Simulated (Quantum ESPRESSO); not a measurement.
## LiTi2O4 (Fd-3m): the Ti K absorption edge

What does one-electron theory with a core hole give for the Ti K edge of LiTi2O4 (Fd-3m)?

Main program and level: Quantum ESPRESSO 7.5; X-ray absorption near-edge structure, plane-wave PAW PBEsol, one-electron final states by a Lanczos continued fraction.

**1. Set-up**

It takes space group Fd-3m (No. 227, cubic). Conventional cell: a = 8.391 Å, b = 8.391 Å, c = 8.391 Å, α = 90.00°, β = 90.00°, γ = 90.00°. Nearest to Ti lie 6 O at 1.98 Å. Nearest to O lie 3 Ti at 1.98 Å and 1 Li at 2.03 Å. Nearest to Li lie 4 O at 2.03 Å. Farther neighbours and most contacts between anions are not listed.

**2. Ground state of the crystal**

A plain self-consistent run shows whether there is a gap, which decides the set-up of the core-hole run.

File scf.in:

```
&control
   calculation='scf', prefix='x', pseudo_dir='../pp', outdir='tmp', tprnfor=.true.
/
&system
   ibrav=0, nat=14, ntyp=4, nbnd=43
   ecutwfc=50, ecutrho=360
   occupations='smearing', smearing='mv', degauss=0.015
/
&electrons
   conv_thr=1.4e-07, electron_maxstep=120
   mixing_beta=0.5
/
ATOMIC_SPECIES
Ti3 1.0 Ti.pbesol-nx-kjpaw.UPF
Ti 1.0 Ti.pbesol-nx-kjpaw.UPF
O 1.0 O.pbesol-n-kjpaw.UPF
Li 1.0 Li.pbesol-sl-kjpaw.UPF
CELL_PARAMETERS angstrom
  0.00000000 4.19550000 4.19550000
  4.19550000 0.00000000 4.19550000
  4.19550000 4.19550000 0.00000000
ATOMIC_POSITIONS crystal
Ti3  0.12500000 0.62500000 0.12500000
Ti   0.12500000 0.12500000 0.62500000
Ti   0.62500000 0.12500000 0.12500000
Ti   0.12500000 0.12500000 0.12500000
O    0.36000000 0.36000000 0.92000000
O    0.89000000 0.33000000 0.89000000
O    0.36000000 0.36000000 0.36000000
O    0.33000000 0.89000000 0.89000000
O    0.36000000 0.92000000 0.36000000
O    0.89000000 0.89000000 0.33000000
O    0.92000000 0.36000000 0.36000000
O    0.89000000 0.89000000 0.89000000
Li   0.75000000 0.75000000 0.75000000
Li   0.50000000 0.50000000 0.50000000
K_POINTS automatic
6 6 6 0 0 0
```

File Ti.pbesol-nx-kjpaw.ld1.in:

```
&input
   title='Ti', zed=22., rel=1, iswitch=3, dft='PBESOL',
   config='[Ar] 4s2 4p0 3d2'
/
&inputp
   file_pseudopw='Ti.pbesol-nx-kjpaw.UPF', author='',
   lpaw=.true.,
   pseudotype=3,
   lloc=-1,
   rcloc=2.55,
   which_augfun='PSQ',
   rmatch_augfun_nc=.true.,
   nlcc=.true.,
   new_core_ps=.true.,
   rcore=1.3,
   tm=.true.,
   lgipaw_reconstruction=.true., use_paw_as_gipaw=.true.
/
6
4S  1  0  2.00  0.00  2.00  2.75  0.0
4S  1  0  0.00  3.00  2.00  2.75  0.0
4P  2  1  0.00  0.00  2.00  2.75  0.0
4P  2  1  0.00  3.00  2.00  2.75  0.0
3D  3  2  2.00  0.00  1.20  2.30  0.0
3D  3  2  0.00  0.30  1.20  2.30  0.0
```

File O.pbesol-n-kjpaw.ld1.in:

```
&input
   title='O', zed=8., rel=1, iswitch=3, dft='PBESOL',
   config='[He] 2s2 2p4'
/
&inputp
   file_pseudopw='O.pbesol-n-kjpaw.UPF', author='',
   lpaw=.true.,
   pseudotype=3,
   lloc=-1,
   rcloc=1.1,
   which_augfun='PSQ',
   rmatch_augfun_nc=.true.,
   nlcc=.true.,
   new_core_ps=.true.,
   rcore=0.7,
   tm=.true.,
   lgipaw_reconstruction=.true., use_paw_as_gipaw=.true.
/
4
2S  1  0  2.00  0.00  1.00  1.30  0.0
2S  1  0  0.00  1.00  1.00  1.30  0.0
2P  2  1  4.00  0.00  0.90  1.35  0.0
2P  2  1  0.00  0.05  0.90  1.35  0.0
```

File Li.pbesol-sl-kjpaw.ld1.in:

```
&input
   title='Li', zed=3., rel=1, iswitch=3, dft='PBESOL',
   config='[He] 2s1 2p0'
/
&inputp
   file_pseudopw='Li.pbesol-sl-kjpaw.UPF', author='',
   lpaw=.true.,
   pseudotype=3,
   lloc=-1,
   rcloc=1.0,
   which_augfun='PSQ',
   rmatch_augfun_nc=.true.,
   tm=.true.,
   lgipaw_reconstruction=.true., use_paw_as_gipaw=.true.
/
4
1S  1  0  2.00  0.00  0.80  1.55  0.0
2S  2  0  1.00  0.00  0.80  1.55  0.0
2P  2  1  0.00  0.00  0.85  2.00  0.0
2P  2  1  0.00  1.00  0.85  2.00  0.0
```

Launch:

```bash
> OMP_NUM_THREADS=1 mpirun --oversubscribe --bind-to none -np 4 pw.x -nk 4 -in scf.in > scf.out
```

The log of the run:

```text
     [... banner and references ...]
using ibrav=0 with symmetry is DISCOURAGED, use correct ibrav instead

     G-vector sticks info
     --------------------

     Using Slab Decomposition

     bravais-lattice index     =            0
     lattice parameter (alat)  =      11.2124  a.u.
     unit-cell volume          =     996.7306 (a.u.)^3
     number of atoms/cell      =           14
     number of atomic types    =            4
     number of electrons       =        70.00
     number of Kohn-Sham states=           43
     kinetic-energy cutoff     =      50.0000  Ry
     charge density cutoff     =     360.0000  Ry
     scf convergence threshold =      1.4E-07
     mixing beta               =       0.5000
     number of iterations used =            8  plain     mixing
     Exchange-correlation= SLA  PW   PSX  PSC
                           (   1   4  10   8   0   0   0)

     celldm(1)=  11.212374  celldm(2)=   0.000000  celldm(3)=   0.000000
     celldm(4)=   0.000000  celldm(5)=   0.000000  celldm(6)=   0.000000

     crystal axes: (cart. coord. in units of alat)
               a(1) = (   0.000000   0.707107   0.707107 )
               a(2) = (   0.707107   0.000000   0.707107 )
               a(3) = (   0.707107   0.707107   0.000000 )

     reciprocal axes: (cart. coord. in units 2 pi/alat)
               b(1) = ( -0.707107  0.707107  0.707107 )
               b(2) = (  0.707107 -0.707107  0.707107 )
               b(3) = (  0.707107  0.707107 -0.707107 )

     PseudoPot. #1 for Ti:     Pseudo is Projector augmented-wave + core cor, Zval =  4.0

     PseudoPot. #2 for Ti:     Pseudo is Projector augmented-wave + core cor, Zval =  4.0

     ../pp/O.pbesol-n-kjpaw.UPF
     Pseudo is Projector augmented-wave + core cor, Zval =  6.0
     Shape of augmentation charge: PSQ
     Using radial grid of 1095 points,  4 beta functions with:
                l(1) =   0
                l(2) =   0
                l(3) =   1
                l(4) =   1
     Q(r) pseudized with 0 coefficients

     PseudoPot. #4 for Li:     Pseudo is Projector augmented-wave, Zval =  3.0

     atomic species   valence    mass     pseudopotential
     Ti3               4.00     1.00000     Ti( 1.00)
     Ti                4.00     1.00000     Ti( 1.00)
     O                 6.00     1.00000     O ( 1.00)
     Li                3.00     1.00000     Li( 1.00)

     12 Sym. Ops., with inversion, found ( 6 have fractional translation)

   Cartesian axes

     site n.     atom                  positions (alat units)
         1        Ti3    tau(   1) = (   0.5303301   0.1767767   0.5303301  )
         2        Ti     tau(   2) = (   0.5303301   0.5303301   0.1767767  )
         3        Ti     tau(   3) = (   0.1767767   0.5303301   0.5303301  )
         4        Ti     tau(   4) = (   0.1767767   0.1767767   0.1767767  )
         5        O      tau(   5) = (   0.9050967   0.9050967   0.5091169  )
         6        O      tau(   6) = (   0.8626703   1.2586501   0.8626703  )
         7        O      tau(   7) = (   0.5091169   0.5091169   0.5091169  )
         8        O      tau(   8) = (   1.2586501   0.8626703   0.8626703  )
         9        O      tau(   9) = (   0.9050967   0.5091169   0.9050967  )
        10        O      tau(  10) = (   0.8626703   0.8626703   1.2586501  )
        11        O      tau(  11) = (   0.5091169   0.9050967   0.9050967  )
        12        O      tau(  12) = (   1.2586501   1.2586501   1.2586501  )
        13        Li     tau(  13) = (   1.0606602   1.0606602   1.0606602  )
        14        Li     tau(  14) = (   0.7071068   0.7071068   0.7071068  )

     number of k points=    32  Marzari-Vanderbilt smearing, width (Ry)=  0.0150
                       cart. coord. in units 2pi/alat
        k(    1) = (   0.0000000   0.0000000   0.0000000), wk =   0.0092593
        k(    2) = (   0.1178511   0.1178511  -0.1178511), wk =   0.0555556
[...]
Checking if some PAW data can be deallocated...

     per-process dynamical memory:   139.7 Mb

     Self-consistent Calculation

     iteration #  1     ecut=    50.00 Ry     beta= 0.50
     Davidson diagonalization with overlap
     ethr =  1.00E-02,  avg # of iterations =  2.0

     total energy              =    -701.43485344 Ry
     estimated scf accuracy    <       4.23114667 Ry

     iteration #  2     ecut=    50.00 Ry     beta= 0.50
     Davidson diagonalization with overlap
     ethr =  6.04E-03,  avg # of iterations =  4.1

     total energy              =    -702.67598097 Ry
     estimated scf accuracy    <       3.19796275 Ry

     iteration #  3     ecut=    50.00 Ry     beta= 0.50
     Davidson diagonalization with overlap
     ethr =  4.57E-03,  avg # of iterations =  1.9

     total energy              =    -703.35216800 Ry
     estimated scf accuracy    <       0.10442812 Ry

     iteration #  4     ecut=    50.00 Ry     beta= 0.50
     Davidson diagonalization with overlap
     ethr =  1.49E-04,  avg # of iterations =  8.6

     total energy              =    -703.49878621 Ry
     estimated scf accuracy    <       0.08431857 Ry

     iteration #  5     ecut=    50.00 Ry     beta= 0.50
     Davidson diagonalization with overlap
     ethr =  1.20E-04,  avg # of iterations =  5.1

     total energy              =    -703.53241907 Ry
     estimated scf accuracy    <       0.03391327 Ry

[...]
c_bands:  2 eigenvalues not converged
     c_bands:  3 eigenvalues not converged
     c_bands:  1 eigenvalues not converged
     c_bands:  1 eigenvalues not converged
[...]
c_bands:  1 eigenvalues not converged
     c_bands:  1 eigenvalues not converged
[...]
total energy              =    -703.53353733 Ry
[...]
iteration # 20     ecut=    50.00 Ry     beta= 0.50
     Davidson diagonalization with overlap
     ethr =  1.01E-09,  avg # of iterations =  7.2

     total energy              =    -703.53353779 Ry
     estimated scf accuracy    <       0.00000087 Ry

     iteration # 21     ecut=    50.00 Ry     beta= 0.50
     Davidson diagonalization with overlap
     ethr =  1.01E-09,  avg # of iterations =  2.0

     total energy              =    -703.53353783 Ry
     estimated scf accuracy    <       0.00000015 Ry

     iteration # 22     ecut=    50.00 Ry     beta= 0.50
     Davidson diagonalization with overlap
     ethr =  2.12E-10,  avg # of iterations =  7.6

     End of self-consistent calculation

          k = 0.0000 0.0000 0.0000 (  5961 PWs)   bands (ev):

   -37.3435 -37.3418 -12.8412 -11.8436 -11.8436 -11.8436 -11.4491 -11.2159
   -11.2159 -11.2159  -0.6284   0.1791   0.1791   0.1791   1.1588   1.1588
     1.5729   1.7017   1.7017   2.0796   2.0796   2.0796   2.8467   2.8467
     2.8467   3.2763   3.2763   3.2763   3.7545   3.7545   3.7545   4.3943
     4.3943   4.3943   7.0232   7.0232   8.4007   8.4007   8.4007   8.6683
     9.2626   9.2626   9.2626

     [... bands of 31 further k-points ...]

     the Fermi energy is     7.9154 ev

!    total energy              =    -703.53353792 Ry
     total all-electron energy =     -8054.730898 Ry
     estimated scf accuracy    <          3.3E-09 Ry
     smearing contrib. (-TS)   =      -0.00215561 Ry
     internal energy E=F+TS    =    -703.53138232 Ry

     The total energy is F=E-TS. E is the sum of the following terms:
     one-electron contribution =     -94.30109354 Ry
     hartree contribution      =      91.54903786 Ry
     xc contribution           =    -147.47802583 Ry
     ewald contribution        =    -231.31325675 Ry
     one-center paw contrib.   =    -321.98804405 Ry

     convergence has been achieved in  22 iterations

     Forces acting on atoms (cartesian axes, Ry/au):

     atom    1 type  1   force =     0.00000000   -0.00000000    0.00000000
     atom    2 type  2   force =     0.00000000   -0.00000000    0.00000000
     atom    3 type  2   force =     0.00000000    0.00000000   -0.00000000
     atom    4 type  2   force =     0.00000000   -0.00000000   -0.00000000
     atom    5 type  3   force =    -0.02735838   -0.02736036    0.02736036
[...]
atom   12 type  3   force =    -0.02736036   -0.02735838   -0.02736036
     atom   13 type  4   force =     0.00000031   -0.00000031    0.00000031
     atom   14 type  4   force =    -0.00000031    0.00000031   -0.00000031

     Total force =     0.134034     Total SCF correction =     0.000052

     XML data file, charge density, pseudopotentials, collected wavefunctions

=------------------------------------------------------------------------------=
   JOB DONE.
=------------------------------------------------------------------------------=
```

The job ended after 1.7 min (4 MPI ranks of Intel Xeon 6975P-C (Granite Rapids), shared host; peak memory 0.26 GiB).

Absorbing atoms carry a label of their own (element plus a letter or digit), as the spectrum program needs them as separate species.

The mesh shows no gap, so the system is treated as a metal and the core electron is put at the Fermi level (neutral cell).

**3. Spectrum without a core hole, Ti atom 1**

Without a hole the spectrum is the empty density of states of the right symmetry on the absorber, weighted by matrix elements. It needs only the small cell and serves as the baseline.

The absorber has 6 O at 1.98 Å (distorted octahedral, site symmetry -3m).

File xspectra.in:

```
&input_xspectra
   calculation='xanes_dipole', edge='K'
   prefix='x', outdir='tmp', xiabs=1, xe0=7.9154
   xonly_plot=.false., x_save_file='xanes.sav'
   xniter=3000, xcheck_conv=20, xerror=0.005
   xcoordcrys=.false., xepsilon(1)=1, xepsilon(2)=0, xepsilon(3)=0
/
&plot
   xnepoint=413, xemin=-10, xemax=45, terminator=.true., cut_occ_states=.true.
   xgamma=0.4
/
&pseudos
   filecore='../Ti.wfc'
/
&cut_occ
   cut_desmooth=0.1, cut_stepl=0.05, cut_stepu=0.05, cut_ierror=1e-5
/
5 5 5 0 0 0
```

Launch:

```bash
> OMP_NUM_THREADS=1 mpirun --oversubscribe --bind-to none -np 4 xspectra.x -nk 4 -in xspectra.in > xspectra.out
```

The log of the run:

```text
     [... banner and references ...]
Reading input_file

     calculation: xanes_dipole

     xepsilon  [cartesian coordinates]:   1.000000   0.000000   0.000000

     xonly_plot: FALSE
        => complete calculation: Lanczos + spectrum plot

     filecore (core-wavefunction file): ../Ti.wfc

     main plot parameters:
        cut_occ_states: TRUE
        gamma_mode:  constant
        -> using xgamma [eV]:  0.40
        xemin [eV]: -10.00
        xemax [eV]:  45.00
        xnepoint:  413
        xe0 [eV]:   7.915400 (energy zero read in input file)

[...]
Results of STEP 1 successfully written in x_save_file
     x_save_file name:
     ->  xanes.sav
     x_save_file version:  2

     ... End STEP 1 ...

     ... Begin STEP 2 ...

     The spectrum is calculated using the following parameters:
        xe0 [eV]:    7.9154
        the occupied states are elimintate from the spectrum
        xemin [eV]: -10.00
        xemax [eV]:  45.00
        xnepoint:  413
        constant broadening parameter [eV]:    0.400
        Core level energy [eV]:  -4966.
         (from electron binding energy of neutral atoms in X-ray data booklet)

     Cross-section successfully written in xanes.dat

     ... End STEP 2 ...

                                END JOB XSpectra
```

The job ended after 85 s (4 MPI ranks; peak memory 0.2 GiB).

The Ti K spectrum, Ti atom 1, no core hole (energy from the energy zero of the input (xe0, at the border of filled and empty states); intensity scaled to a mean of 1 over the first 20 eV; the points at xe0, where the cut of filled states can leave a spike, are interpolated):

```
E (eV)  intensity
  -2.0       0.02
  -1.5       0.02
  -1.0       0.03
  -0.5       0.04
   0.0       0.07
   0.5       0.12
   1.0       0.17
   1.5       0.14
   2.0       0.08
   2.5       0.09
   3.0       0.13
   3.5       0.16
   4.0       0.12
   4.5       0.10
   5.0       0.12
   5.5       0.16
   6.0       0.24
   6.5       0.34
   7.0       0.30
   7.5       0.28
   8.0       0.38
   8.5       0.49
   9.0       0.63
   9.5       0.67
  10.0       0.71
  10.5       0.86
  11.0       0.89
  11.5       0.91
  12.0       1.04
  12.5       1.32
  13.0       1.39
  13.5       1.11
  14.0       1.05
  14.5       1.15
  15.0       1.32
  15.5       1.48
  16.0       1.37
  16.5       1.53
  17.0       1.92
  17.5       2.19
  18.0       2.86
  18.5       3.23
  19.0       4.10
  19.5       3.56
  20.0       2.63
  20.5       2.07
  21.0       1.60
  21.5       1.37
  22.0       1.22
  22.5       1.17
  23.0       1.41
  23.5       1.54
  24.0       1.35
  24.5       1.32
  25.0       1.19
  25.5       1.22
  26.0       1.20
  26.5       1.19
  27.0       1.40
  27.5       1.48
  28.0       1.44
  28.5       1.67
  29.0       1.77
  29.5       2.11
  30.0       2.28
  30.5       2.08
  31.0       1.73
  31.5       1.87
  32.0       1.95
```

Main maxima below 30 eV (height): 0.9 eV (0.17), 6.7 eV (0.35), 12.8 eV (1.42), 15.4 eV (1.50), 19.1 eV (4.16), 23.2 eV (1.61), 27.4 eV (1.50) and 29.9 eV (2.29). A K edge sees empty p states. The first eV above the zero hold little dipole weight, as the lowest empty bands are of d character; the main edge, of 4p character, rises through 0.6 near 9 eV above the zero.

**4. Another broadening**

The final state's lifetime shortens with energy, so measured features broaden above the edge; the saved Lanczos coefficients are redrawn with a width that grows.

File xspectra_plot.in:

```
&input_xspectra
   calculation='xanes_dipole', edge='K'
   prefix='x', outdir='tmp', xiabs=1, xe0=7.9154
   xonly_plot=.true., x_save_file='xanes.sav'
   xniter=3000, xcheck_conv=20, xerror=0.005
   xcoordcrys=.false., xepsilon(1)=1, xepsilon(2)=0, xepsilon(3)=0
/
&plot
   xnepoint=413, xemin=-10, xemax=45, terminator=.true., cut_occ_states=.true.
   gamma_mode='variable', gamma_energy(1)=4, gamma_energy(2)=25, gamma_value(1)=0.47, gamma_value(2)=4
/
&pseudos
   filecore='../Ti.wfc'
/
&cut_occ
   cut_desmooth=0.1, cut_stepl=0.05, cut_stepu=0.05, cut_ierror=1e-5
/
5 5 5 0 0 0
```

Launch:

```bash
> OMP_NUM_THREADS=1 xspectra.x -in xspectra_plot.in > xspectra_plot.out
```

The log of the run:

```text
     [... banner and references ...]
Reading input_file
     -------------------------------------------------------------------------

     calculation: xanes_dipole

     xonly_plot: TRUE
        => only the spectrum plot

     main plot parameters:
        cut_occ_states: TRUE
        gamma_mode:  variable
        -> first, constant up to point ( 4.00, 0.47) [eV]
        -> then, linear up to point (25.00, 4.00) [eV]
        -> finally, constant up to xemax
        xemin [eV]: -10.00
        xemax [eV]:  45.00
        xnepoint:  413
[...]
xemin [eV]: -10.00
        xemax [eV]:  45.00
        xnepoint:  413
        energy-dependent broadening parameter:
         -> first, constant up to point ( 4.00, 0.47) [eV]
         -> then, linear up to point (25.00, 4.00) [eV]
         -> finally, constant up to xemax
        Core level energy [eV]:  -4966.
         (from electron binding energy of neutral atoms in X-ray data booklet)

     Cross-section successfully written in xanes.dat

     -------------------------------------------------------------------------
                                END JOB XSpectra
     -------------------------------------------------------------------------
[key lines of the parts left out:]
Fermi level [eV]:   8.2672
```

It took 2.3 s on 1 MPI rank; peak memory 0.05 GiB.

With a Lorentzian half width 0.47 eV up to 4 eV, rising linearly to 4 eV at 25 eV, the maxima are 1.1 eV (0.20), 3.5 eV (0.19) and 18.7 eV (2.27).

**5. Cell without a hole, the energy reference**

The photon energy needs a difference of total energies, so the cell and mesh of the coming hole run are first run without a hole.

Edit scf.in of step 2 so:

```diff
@@ -4,3 +4,3 @@
 &system
-   ibrav=0, nat=14, ntyp=4, nbnd=43
+   ibrav=0, nat=14, ntyp=3, nbnd=43
    ecutwfc=50, ecutrho=360
@@ -13,3 +13,2 @@
 ATOMIC_SPECIES
-Ti3 1.0 Ti.pbesol-nx-kjpaw.UPF
 Ti 1.0 Ti.pbesol-nx-kjpaw.UPF
@@ -22,3 +21,3 @@
 ATOMIC_POSITIONS crystal
-Ti3  0.12500000 0.62500000 0.12500000
+Ti   0.12500000 0.62500000 0.12500000
 Ti   0.12500000 0.12500000 0.62500000
@@ -37,2 +36,2 @@
 K_POINTS automatic
-6 6 6 0 0 0
+5 5 5 0 0 0
```

Launch:

```bash
> OMP_NUM_THREADS=1 mpirun --oversubscribe --bind-to none -np 4 pw.x -nk 4 -in scf.in > scf.out
```

The log of the run:

```text
     [... banner and references ...]
[banner, memory and clock lines left out]
using ibrav=0 with symmetry is DISCOURAGED, use correct ibrav instead

     G-vector sticks info

     bravais-lattice index     =            0
     lattice parameter (alat)  =      11.2124  a.u.
     unit-cell volume          =     996.7306 (a.u.)^3
     number of atoms/cell      =           14
     number of atomic types    =            3
[...]
atom    1 type  1   force =     0.00000000   -0.00000000    0.00000000
     atom    2 type  1   force =     0.00000000    0.00000000   -0.00000000
     atom    3 type  1   force =     0.00000000    0.00000000   -0.00000000
[...]
atom   13 type  3   force =    -0.00000000   -0.00000000   -0.00000000
     atom   14 type  3   force =     0.00000000    0.00000000    0.00000000

     Total force =     0.133915     Total SCF correction =     0.000569

     XML data file, charge density, pseudopotentials, collected wavefunctions
[key lines of the parts left out:]
!    total energy              =    -703.53366158 Ry
the Fermi energy is     7.9066 ev
convergence has been achieved in  34 iterations
```

It took 72 s on 4 MPI ranks; peak memory 0.23 GiB; 4.7 min of CPU time.

Reference energy: -109590.198 eV with the cores included.

(Continued in part 2 of 3.)

[Banner, clock and machine lines of the logs are left out without a mark of their own.]

[Logs are printed without paths, hosts, clocks, repeated set-up lines and the standing remarks that a program may print on its own settings, such as how far it seeks lower states.]

[Hosts, paths, dates, database ids (printed as entryN), source tags and the programs' standing remarks are cut or masked in the printed files.]

[Lists of maxima count a maximum above −3 eV only where it reaches 4 % of the highest in the window and stands out from its surroundings by 2 % of it (1.5 % where it reaches 55 %); shoulders and weaker maxima are passed over, and of the rest the first, up to two pre-edge ones and the few strongest are named.]
